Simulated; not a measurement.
# NaCl (001) on SrVO3(001): work function and capacitance, part 2 of 7

Aim: how a film of NaCl (001) changes the work function of SrVO3(001), and how thick it looks to a field.

Plane-wave DFT, PBEsol-D3(BJ), built-in PAW.

So far, work function, upper face (eV): step 2 (the bare metal) 4.38.

## Step 3: Film on the metal, relaxed, 17 atoms, units 1

System of this step: 1 unit of NaCl (001) on SrVO3(001). The cell holds 17 atoms: 3 Sr, 9 O, 3 V, 1 Na and 1 Cl. Cell: a = 3.988 Å, b = 3.988 Å, c = 29.991 Å, α = 90.0°, β = 90.0°, γ = 90.0°. Regions: metal, 15 atoms (3 Sr, 9 O and 3 V); film, 2 atoms (1 Na and 1 Cl). Vacuum lies along c.

The structure is relaxed first, because levels and dipoles at a surface follow the positions of the outer atoms.

The input, input.yaml:

```yaml
crystal:
  lattice:
    - [3.98808225, 0.0, 0.0]
    - [0.0, 3.98808225, 0.0]
    - [0.0, 0.0, 29.9912575242]
  atoms:
    - { symbol: Sr, position: [0.0, 0.0, 0.3000874502] }
    - { symbol: O, position: [0.5, 0.5, 0.3000874502] }
    - { symbol: V, position: [0.5, 0.5, 0.3621972669] }
    - { symbol: O, position: [0.0, 0.5, 0.3621972669] }
    - { symbol: O, position: [0.5, 0.0, 0.3621972669] }
    - { symbol: Sr, position: [0.0, 0.0, 0.4243070835] }
    - { symbol: O, position: [0.5, 0.5, 0.4243070835] }
    - { symbol: V, position: [0.5, 0.5, 0.4864169001] }
    - { symbol: O, position: [0.0, 0.5, 0.4864169001] }
    - { symbol: O, position: [0.5, 0.0, 0.4864169001] }
    - { symbol: Sr, position: [0.0, 0.0, 0.5485267167] }
    - { symbol: O, position: [0.5, 0.5, 0.5485267167] }
    - { symbol: V, position: [0.5, 0.5, 0.6106365333] }
    - { symbol: O, position: [0.0, 0.5, 0.6106365333] }
    - { symbol: O, position: [0.5, 0.0, 0.6106365333] }
    - { symbol: Na, position: [0.0, 0.0, 0.6999125498] }
    - { symbol: Cl, position: [0.5, 0.5, 0.6999125498] }
kpoints:
  mp_grid: { grid: [8, 8, 1] }
hamiltonian:
  xc: pbesol
  dispersion: d3bj
scf:
  occupations: { method: fermi_dirac, width: 0.1 }
  convergence: { dr2_threshold: 1.0e-09 }
efield:
  axis: 3
  dipole_correction: true
  ramp_position: 0.97
  ramp_width: 0.06
relax:
  f_tol: 0.005
  max_steps: 90
  constraints: [{ sites: [0, 1, 2, 3, 4] }]
output:
  write_potential: true
  write_density: true
  volumetric_format: npy
```

Started as:

```
$ dft run input.yaml --threads 4 --pin off --max-ram 12288MiB --backend cpu --events-out ev --progress --plain --runs-dir out
```

Numbers of over 12 decimals in the logs are rounded to 6 here.

What it wrote:

```text
[...]
Crystal: 17 atoms, lattice volume = 477.005 Å³
Basis set: ecut = 420 eV, 9365 PW (Γ), exchange–correlation on 54×54×432 points (8 copies of the dense FFT grid, shifted against one another)
Bands: 87, of which v1, the nominal top of the filled ones, is band 70 counted from 1 (69 counted from 0)
Symmetry: 8 space group operations
[...]
k-points: 15 of 64
[...]
SCF iter   1: F=—  HF=-26740.457165 eV  |F-HF|=—  |Δ(HF+E_count)|=         —  Δρ=1.64e-2  dr2=4.37e0  ethr=1.77e-3  p=-0.091 e·Å  D=-3.44e-2 V/Å  ΔV_dip=1.03 eV  dr2_dipole=9.79e-1  V_vac-E_F(+/−)=2.82/1.79 eV  ⟨swp⟩=10.4  Hψ=6898  notcnv=0  defer=1
[...]
SCF iter  15: F=-26740.276441 eV  HF=-26740.276441 eV  |F-HF|=2.91e-11  |Δ(HF+E_count)|=   1.24e-9  Δρ=2.16e-7  dr2=5.01e-10  ethr=1.00e-12  p=-0.089 e·Å  D=-3.39e-2 V/Å  ΔV_dip=1.02 eV  dr2_dipole=7.83e-11  V_vac-E_F(+/−)=2.56/1.55 eV  ⟨swp⟩=8.3  Hψ=7542  notcnv=0
[...]
SCF 1 converged in 15 iterations: F = -26740.276441 eV  dr2 = 5.01e-10
[...]
relax step   1: F+E_penalty+E_count = -26740.27644147 eV  Δ(F+E_penalty+E_count) = +0.000e0 eV  max|allowed force component| = 1.691e0 eV/Å  Δτ_max = 0.0000 Å  (15 SCF iters, accepted)
[...]
SCF iter  12: F=-26740.490498 eV  HF=-26740.490498 eV  |F-HF|=3.02e-10  |Δ(HF+E_count)|=   2.62e-9  Δρ=3.28e-7  dr2=8.97e-10  ethr=1.00e-12  p=-0.161 e·Å  D=-6.10e-2 V/Å  ΔV_dip=1.83 eV  dr2_dipole=4.34e-11  V_vac-E_F(+/−)=3.36/1.53 eV  ⟨swp⟩=9.0  Hψ=8210  notcnv=0
[...]
SCF 2 converged in 12 iterations: F = -26740.490498 eV  dr2 = 8.97e-10
relax step   2: F+E_penalty+E_count = -26740.49049754 eV  Δ(F+E_penalty+E_count) = -2.141e-1 eV  max|allowed force component| = 8.355e-1 eV/Å  Δτ_max = 0.1988 Å  (12 SCF iters, accepted)
[...]
SCF iter  12: F=-26740.630644 eV  HF=-26740.630644 eV  |F-HF|=3.93e-10  |Δ(HF+E_count)|=   2.22e-9  Δρ=3.18e-7  dr2=6.75e-10  ethr=1.00e-12  p=-0.208 e·Å  D=-7.88e-2 V/Å  ΔV_dip=2.36 eV  dr2_dipole=5.50e-12  V_vac-E_F(+/−)=3.87/1.51 eV  ⟨swp⟩=9.0  Hψ=8011  notcnv=0
[...]
SCF 3 converged in 12 iterations: F = -26740.630644 eV  dr2 = 6.75e-10
relax step   3: F+E_penalty+E_count = -26740.63064392 eV  Δ(F+E_penalty+E_count) = -1.401e-1 eV  max|allowed force component| = 5.017e-1 eV/Å  Δτ_max = 0.1971 Å  (12 SCF iters, accepted)
[...]
relax step   4: F+E_penalty+E_count = -26740.73638727 eV  Δ(F+E_penalty+E_count) = -1.057e-1 eV  max|allowed force component| = 4.190e-1 eV/Å  Δτ_max = 0.1942 Å  (11 SCF iters, accepted)
[...]
relax step   5: F+E_penalty+E_count = -26740.81495075 eV  Δ(F+E_penalty+E_count) = -7.856e-2 eV  max|allowed force component| = 2.556e-1 eV/Å  Δτ_max = 0.1962 Å  (12 SCF iters, accepted)
[...]
relax step   6: F+E_penalty+E_count = -26740.86303925 eV  Δ(F+E_penalty+E_count) = -4.809e-2 eV  max|allowed force component| = 1.130e-1 eV/Å  Δτ_max = 0.1949 Å  (11 SCF iters, accepted)
[...]
relax step   7: F+E_penalty+E_count = -26740.87517581 eV  Δ(F+E_penalty+E_count) = -1.214e-2 eV  max|allowed force component| = 6.724e-2 eV/Å  Δτ_max = 0.1101 Å  (12 SCF iters, accepted)
[...]
relax step   8: F+E_penalty+E_count = -26740.87566842 eV  Δ(F+E_penalty+E_count) = -4.926e-4 eV  max|allowed force component| = 3.689e-2 eV/Å  Δτ_max = 0.0137 Å  (10 SCF iters, accepted)
[...]
relax step   9: F+E_penalty+E_count = -26740.87568679 eV  Δ(F+E_penalty+E_count) = -1.837e-5 eV  max|allowed force component| = 2.712e-2 eV/Å  Δτ_max = 0.0019 Å  (9 SCF iters, accepted)
SCF iter   1: F=—  HF=-26740.875771 eV  |F-HF|=—  |Δ(HF+E_count)|=         —  Δρ=6.06e-5  dr2=2.35e-5  ethr=1.50e-7  p=-0.296 e·Å  D=-1.12e-1 V/Å  ΔV_dip=3.36 eV  dr2_dipole=4.02e-7  V_vac-E_F(+/−)=4.84/1.48 eV  ⟨swp⟩=2.3  Hψ=2396  notcnv=0  defer=14
[...]
SCF iter   7: F=-26740.875704 eV  HF=-26740.875704 eV  |F-HF|=3.49e-10  |Δ(HF+E_count)|=   5.49e-9  Δρ=1.59e-7  dr2=1.63e-10  ethr=1.00e-12  p=-0.296 e·Å  D=-1.12e-1 V/Å  ΔV_dip=3.36 eV  dr2_dipole=7.25e-12  V_vac-E_F(+/−)=4.84/1.48 eV  ⟨swp⟩=8.5  Hψ=7879  notcnv=0
[...]
SCF 10 converged in 7 iterations: F = -26740.875704 eV  dr2 = 1.63e-10
relax step  10: F+E_penalty+E_count = -26740.87570370 eV  Δ(F+E_penalty+E_count) = -1.691e-5 eV  max|allowed force component| = 1.346e-3 eV/Å  Δτ_max = 0.0011 Å  (7 SCF iters, accepted)
NSCF: frozen V_eff on 15 k-points
[...]
SCF converged after 7 iterations
Free energy (F): -26740.875704 eV
[...]
Internal energy: -26740.687956 eV  (E = F + TS)
E sigma→0 (E₀):  -26740.781830 eV
Entropy (-TS):   -0.187748 eV (-11.044 meV/atom)
Fermi energy:    3.051284 eV
Dipole field:    D = -0.112118 V/Å  (p = -0.295553 e·Å, saw-weighted, corrected)
Work function:   Φ+ = 4.8384 eV   Φ− = 1.4756 eV
[...]
--- Forces (eV/Å), atoms counted from 1 ---
  atom   1  Sr     0.00000000     0.00000000     1.77258762
  atom   2  O      0.00000000     0.00000000    -0.77497747
  atom   3  V      0.00000000     0.00000000    -0.51290118
  atom   4  O      0.00000000     0.00000000    -0.24282712
  atom   5  O     -0.00000000     0.00000000    -0.24282712
  atom   6  Sr     0.00000000     0.00000000     0.00036082
  atom   7  O      0.00000000     0.00000000     0.00134631
  atom   8  V     -0.00000000     0.00000000     0.00020763
  atom   9  O      0.00000000     0.00000000    -0.00046979
  atom  10  O      0.00000000     0.00000000    -0.00046979
  atom  11  Sr     0.00000000     0.00000000    -0.00058121
  atom  12  O      0.00000000     0.00000000     0.00101194
  atom  13  V     -0.00000000     0.00000000    -0.00062614
  atom  14  O      0.00000000     0.00000000    -0.00001200
  atom  15  O      0.00000000     0.00000000    -0.00001200
  atom  16  Na     0.00000000     0.00000000    -0.00004745
  atom  17  Cl    -0.00000000     0.00000000     0.00028399
  max |Σ_I F_I| component: 4.70e-5 eV/Å
--- Band table (eV; the first three rows and the last of 15) ---
  k-point 0: bands = [... 66 lower, 0.7005, 0.7005, 2.0707, 2.2107, 2.3145, 2.4687, 2.4687, 3.1293, ... 13 higher]
  k-point 1: bands = [... 66 lower, 0.5433, 0.5913, 2.3878, 2.4753, 2.5324, 2.6247, 2.6552, 3.2209, ... 13 higher]
  k-point 2: bands = [... 66 lower, 0.5288, 0.5585, 2.4916, 2.9945, 3.1199, 3.1225, 3.2072, 3.3527, ... 13 higher]
  k-point 14: bands = [... 66 lower, 0.9280, 1.2508, 3.8139, 3.8139, 4.0484, 4.0484, 4.0593, 4.2331, ... 13 higher]
--- Relaxed structure (10 steps of the walk, 10 accepted, 0 SCFs on fresh bases) ---
  F+E_penalty+E_count = -26740.87570370 eV   max|allowed force component| = 1.346e-3 eV/Å
  atoms:
    - { symbol: Sr, position: [0.0, 0.0, 0.3000874502] }
    - { symbol: O, position: [0.5, 0.5, 0.3000874502] }
    - { symbol: V, position: [0.5, 0.5, 0.3621972669] }
    - { symbol: O, position: [0.0, 0.5, 0.3621972669] }
    - { symbol: O, position: [0.5, 0.0, 0.3621972669] }
    - { symbol: Sr, position: [0, 0.0, 0.424489] }
    - { symbol: O, position: [0.5, 0.5, 0.422941] }
    - { symbol: V, position: [0.5, 0.5, 0.485055] }
    - { symbol: O, position: [0, 0.5, 0.484689] }
    - { symbol: O, position: [0.5, 0.0, 0.484689] }
    - { symbol: Sr, position: [0, 0.0, 0.547809] }
    - { symbol: O, position: [0.5, 0.5, 0.546227] }
    - { symbol: V, position: [0.5, 0.5, 0.605913] }
    - { symbol: O, position: [0, 0.5, 0.606519] }
    - { symbol: O, position: [0.5, 0.0, 0.606519] }
    - { symbol: Na, position: [0, 0.0, 0.663498] }
    - { symbol: Cl, position: [0.5, 0.5, 0.686963] }
```

Run time: 3.5 min. Hardware: 4 threads of Arm Neoverse V1, shared host; peak memory 1.3 GiB.

Step by step:

| step | energy less that of the first step (eV) | largest force component (eV/Å) |
| --- | --- | --- |
| 1 | 0.0000 | 1.6905 |
| 2 | -0.2141 | 0.8355 |
| 3 | -0.3542 | 0.5017 |
| 4 | -0.4599 | 0.4190 |
| 5 | -0.5385 | 0.2556 |
| 6 | -0.5866 | 0.1130 |
| 7 | -0.5987 | 0.0672 |
| 8 | -0.5992 | 0.0369 |
| 9 | -0.5992 | 0.0271 |
| 10 | -0.5993 | 0.0013 |

Forces are held to the 8 operations that the run works with; a distortion that breaks them can't arise in this run.

The atoms that moved most (Å):

| atom | dx | dy | dz | length |
| --- | --- | --- | --- | --- |
| Na16 | 0.000 | 0.000 | -1.092 | 1.092 |
| Cl17 | 0.000 | 0.000 | -0.388 | 0.388 |
| V13 | 0.000 | 0.000 | -0.142 | 0.142 |
| O14 | 0.000 | 0.000 | -0.123 | 0.123 |
| O15 | 0.000 | 0.000 | -0.123 | 0.123 |
| O12 | 0.000 | 0.000 | -0.069 | 0.069 |
| O10 | 0.000 | 0.000 | -0.052 | 0.052 |
| O9 | 0.000 | 0.000 | -0.052 | 0.052 |

Numbers from this step:

```yaml
energy_at_zero_smearing: -26740.7818 eV
work_function_upper_face: 4.838 eV
work_function_lower_face: 1.476 eV
dipole_along_the_normal: -0.2956 e·Å
step_between_the_vacuum_levels: 3.363 eV
```

Running mean over 3.726 and then 2.82 Å of the planar mean; the ramp of the sawtooth is left out. The electron's electrostatic potential energy less the Fermi level by z:

z (Å), electron's electrostatic potential energy less the Fermi level (eV) and a bar from the least value:
```
      3.5       1.46 ######################
      4.0       1.43 ######################
      4.5       1.39 ######################
      5.0       1.32 ######################
      5.5       1.12 #####################
      6.0       0.57 ####################
      6.5      -0.32 ##################
      7.0      -1.32 ################
      7.5      -2.45 #############
      8.0      -3.81 ##########
      8.5      -5.15 #######
      9.0      -6.11 ####
      9.5      -6.82 ###
     10.0      -7.42 #
     10.5      -7.80 
     11.0      -7.91 
     11.5      -7.91 
     12.0      -7.89 
     12.5      -7.87 
     13.0      -7.87 
     13.5      -7.87 
     14.0      -7.86 
     14.5      -7.85 
     15.0      -7.88 
     15.5      -7.91 
     16.0      -7.87 
     16.5      -7.78 
     17.0      -7.52 #
     17.5      -7.03 ##
     18.0      -6.47 ###
     18.5      -5.79 #####
     19.0      -4.82 #######
     19.5      -3.65 ##########
     20.0      -2.56 #############
     20.5      -1.47 ###############
     21.0      -0.20 ##################
     21.5       1.08 #####################
     22.0       2.14 ########################
     22.5       3.01 ##########################
     23.0       3.77 ###########################
     23.5       4.35 #############################
     24.0       4.68 ##############################
     24.5       4.80 ##############################
     25.0       4.83 ##############################
     25.5       4.84 ##############################
     26.0       4.84 ##############################
     26.5       4.83 ##############################
```

The relaxation took 10 steps and lowered the energy by 0.60 eV; the largest force on the free atoms ends at 0.0013 eV/Å.

The work function is now 4.84 eV, +0.45 eV from the bare metal.

## Step 4: Atoms held, 17 atoms, units 1, field 0.1 V/Å

A sawtooth potential applies the field, turning back in the middle of the vacuum. With the dipole correction the typed value is the field outside the slab. The induced dipole is small, so the SCF threshold is tight.

The input, input.yaml:

```yaml
crystal:
  lattice:
    - [3.98808225, 0.0, 0.0]
    - [0.0, 3.98808225, 0.0]
    - [0.0, 0.0, 29.9912575242]
  atoms:
    - { symbol: Sr, position: [0.0, 0.0, 0.3000874502] }
    - { symbol: O, position: [0.5, 0.5, 0.3000874502] }
    - { symbol: V, position: [0.5, 0.5, 0.3621972669] }
    - { symbol: O, position: [0.0, 0.5, 0.3621972669] }
    - { symbol: O, position: [0.5, 0.0, 0.3621972669] }
    - { symbol: Sr, position: [0.0, 0.0, 0.4244892629] }
    - { symbol: O, position: [0.5, 0.5, 0.4229412911] }
    - { symbol: V, position: [0.5, 0.5, 0.4850552415] }
    - { symbol: O, position: [0.0, 0.5, 0.4846894259] }
    - { symbol: O, position: [0.5, 0.0, 0.4846894259] }
    - { symbol: Sr, position: [0.0, 0.0, 0.5478094732] }
    - { symbol: O, position: [0.5, 0.5, 0.5462269774] }
    - { symbol: V, position: [0.5, 0.5, 0.6059129295] }
    - { symbol: O, position: [0.0, 0.5, 0.6065190996] }
    - { symbol: O, position: [0.5, 0.0, 0.6065190996] }
    - { symbol: Na, position: [0.0, 0.0, 0.6634979642] }
    - { symbol: Cl, position: [0.5, 0.5, 0.6869625215] }
kpoints:
  mp_grid: { grid: [8, 8, 1] }
hamiltonian:
  xc: pbesol
  dispersion: d3bj
scf:
  occupations: { method: fermi_dirac, width: 0.1 }
  convergence: { dr2_threshold: 1.0e-10 }
efield:
  axis: 3
  dipole_correction: true
  ramp_position: 0.9444
  ramp_width: 0.0673
  amplitude: 0.1
output:
  write_potential: true
  write_density: true
  volumetric_format: npy
```

What it wrote:

```text
[...]
Crystal: 17 atoms, lattice volume = 477.005 Å³
Basis set: ecut = 420 eV, 9365 PW (Γ)
Bands: 87, of which v1, the nominal top of the filled ones, is band 70 counted from 1 (69 counted from 0)
Symmetry: 8 space group operations
[...]
k-points: 15 of 64
[...]
SCF iter   1: F=—  HF=-26758.331578 eV  |F-HF|=—  |Δ(HF+E_count)|=         —  Δρ=1.15e-1  dr2=7.54e1  ethr=3.10e-3  p=0.127 e·Å  D=4.80e-2 V/Å  ΔV_dip=-1.44 eV  dr2_dipole=5.23e-2  V_vac-E_F(+/−)=7.82/6.54 eV  ⟨swp⟩=10.0  Hψ=6732  notcnv=0  defer=5
[...]
SCF iter  29: F=-26740.855040 eV  HF=-26740.855040 eV  |F-HF|=1.82e-10  |Δ(HF+E_count)|=  1.31e-10  Δρ=1.99e-8  dr2=3.01e-12  ethr=1.00e-12  p=-0.140 e·Å  D=-5.32e-2 V/Å  ΔV_dip=1.60 eV  dr2_dipole=1.05e-15  V_vac-E_F(+/−)=5.51/1.19 eV  ⟨swp⟩=16.1  Hψ=4984  notcnv=0
[...]
SCF 1 converged in 29 iterations: F = -26740.855040 eV  dr2 = 3.01e-12
[...]
SCF converged after 29 iterations
Free energy (F): -26740.855040 eV
[...]
Internal energy: -26740.666469 eV  (E = F + TS)
E sigma→0 (E₀):  -26740.760754 eV
Entropy (-TS):   -0.188572 eV (-11.092 meV/atom)
Fermi energy:    3.008659 eV
Dipole field:    D = -0.053232 V/Å  (p = -0.140324 e·Å, saw-weighted, corrected)
Work function:   not extracted (applied field tilts the vacuum); planar V_es + V_field profile in the machine report
[...]
--- Band table (eV; the first three rows and the last of 15) ---
  k-point 0: bands = [... 66 lower, 0.6694, 0.6694, 2.0296, 2.1693, 2.2736, 2.4316, 2.4316, 3.0271, ... 13 higher]
  k-point 1: bands = [... 66 lower, 0.5179, 0.5737, 2.3473, 2.4378, 2.4910, 2.5845, 2.6172, 3.1368, ... 13 higher]
  k-point 2: bands = [... 66 lower, 0.5008, 0.5432, 2.4542, 2.9541, 3.0809, 3.0809, 3.1674, 3.3154, ... 13 higher]
  k-point 14: bands = [... 66 lower, 0.8881, 1.2170, 3.7741, 3.7741, 4.0100, 4.0100, 4.0186, 4.1918, ... 13 higher]
```

Elapsed: 69 s, on 4 threads; peak memory 1.5 GiB.

The column dr2 measures how far the density is from self-consistency, as an energy; F and HF (Harris–Foulkes) agree once it is small.

Numbers from this step:

```
energy at zero smearing : -26740.7608 eV
dipole along the normal : -0.1403 e·Å
```

The dipole is -0.140 e·Å.

## Step 5: Atoms held, 17 atoms, units 1, field -0.1 V/Å

Changes to input.yaml since step 4:

```diff
@@ -36,3 +36,3 @@
   ramp_width: 0.0673
-  amplitude: 0.1
+  amplitude: -0.1
 output:
```

What it wrote:

```text
[...]
Crystal: 17 atoms, lattice volume = 477.005 Å³
Basis set: ecut = 420 eV, 9365 PW (Γ)
Bands: 87, of which v1, the nominal top of the filled ones, is band 70 counted from 1 (69 counted from 0)
Symmetry: 8 space group operations
[...]
k-points: 15 of 64
[...]
SCF iter   1: F=—  HF=-26758.368782 eV  |F-HF|=—  |Δ(HF+E_count)|=         —  Δρ=1.15e-1  dr2=7.55e1  ethr=3.10e-3  p=-0.127 e·Å  D=-4.80e-2 V/Å  ΔV_dip=1.44 eV  dr2_dipole=1.04e-1  V_vac-E_F(+/−)=6.55/7.85 eV  ⟨swp⟩=10.3  Hψ=6882  notcnv=0  defer=4
[...]
SCF iter  24: F=-26740.913437 eV  HF=-26740.913437 eV  |F-HF|=5.82e-11  |Δ(HF+E_count)|=  1.64e-10  Δρ=5.95e-8  dr2=2.28e-11  ethr=1.00e-12  p=-0.438 e·Å  D=-1.66e-1 V/Å  ΔV_dip=4.98 eV  dr2_dipole=1.97e-12  V_vac-E_F(+/−)=4.09/1.85 eV  ⟨swp⟩=17.2  Hψ=5446  notcnv=0
SCF 1 converged in 24 iterations: F = -26740.913437 eV  dr2 = 2.28e-11
[...]
SCF converged after 24 iterations
Free energy (F): -26740.913437 eV
[...]
Internal energy: -26740.727105 eV  (E = F + TS)
E sigma→0 (E₀):  -26740.820271 eV
Entropy (-TS):   -0.186333 eV (-10.961 meV/atom)
Fermi energy:    3.209784 eV
Dipole field:    D = -0.166063 V/Å  (p = -0.437757 e·Å, saw-weighted, corrected)
Work function:   not extracted (applied field tilts the vacuum); planar V_es + V_field profile in the machine report
[...]
--- Band table (eV; the first three rows and the last of 15) ---
  k-point 0: bands = [... 66 lower, 0.8485, 0.8485, 2.2276, 2.3680, 2.4713, 2.6221, 2.6221, 3.3613, ... 13 higher]
  k-point 1: bands = [... 66 lower, 0.6868, 0.7271, 2.5444, 2.6292, 2.6898, 2.7808, 2.8098, 3.4192, ... 13 higher]
  k-point 2: bands = [... 66 lower, 0.6761, 0.6908, 2.6453, 3.1510, 3.2762, 3.2800, 3.3630, 3.5065, ... 13 higher]
  k-point 14: bands = [... 66 lower, 1.0845, 1.4010, 3.9698, 3.9698, 4.2033, 4.2033, 4.2160, 4.3903, ... 13 higher]
```

The job ended after 63 s (4 threads; peak memory 1.5 GiB; 4.1 min of CPU time).

Numbers from this step:

| Quantity | Value |
| --- | --- |
| energy at zero smearing | -26740.8203 eV |
| dipole along the normal | -0.4378 e·Å |

The dipole is -0.438 e·Å.

(Part 2 of 7 ends here.)

[Logs are printed without paths, hosts, clocks, repeated set-up lines and the standing remarks that a program may print on its own settings, such as how far it seeks lower states.]

[Hosts, paths, dates, database ids (printed as entryN), source tags and the programs' standing remarks are cut or masked in the printed files.]

[Maps of the electrostatic potential energy from the program leave out the sawtooth potential of an applied field or a dipole correction, so their vacuum need not be flat; planar profiles and work functions include it.]
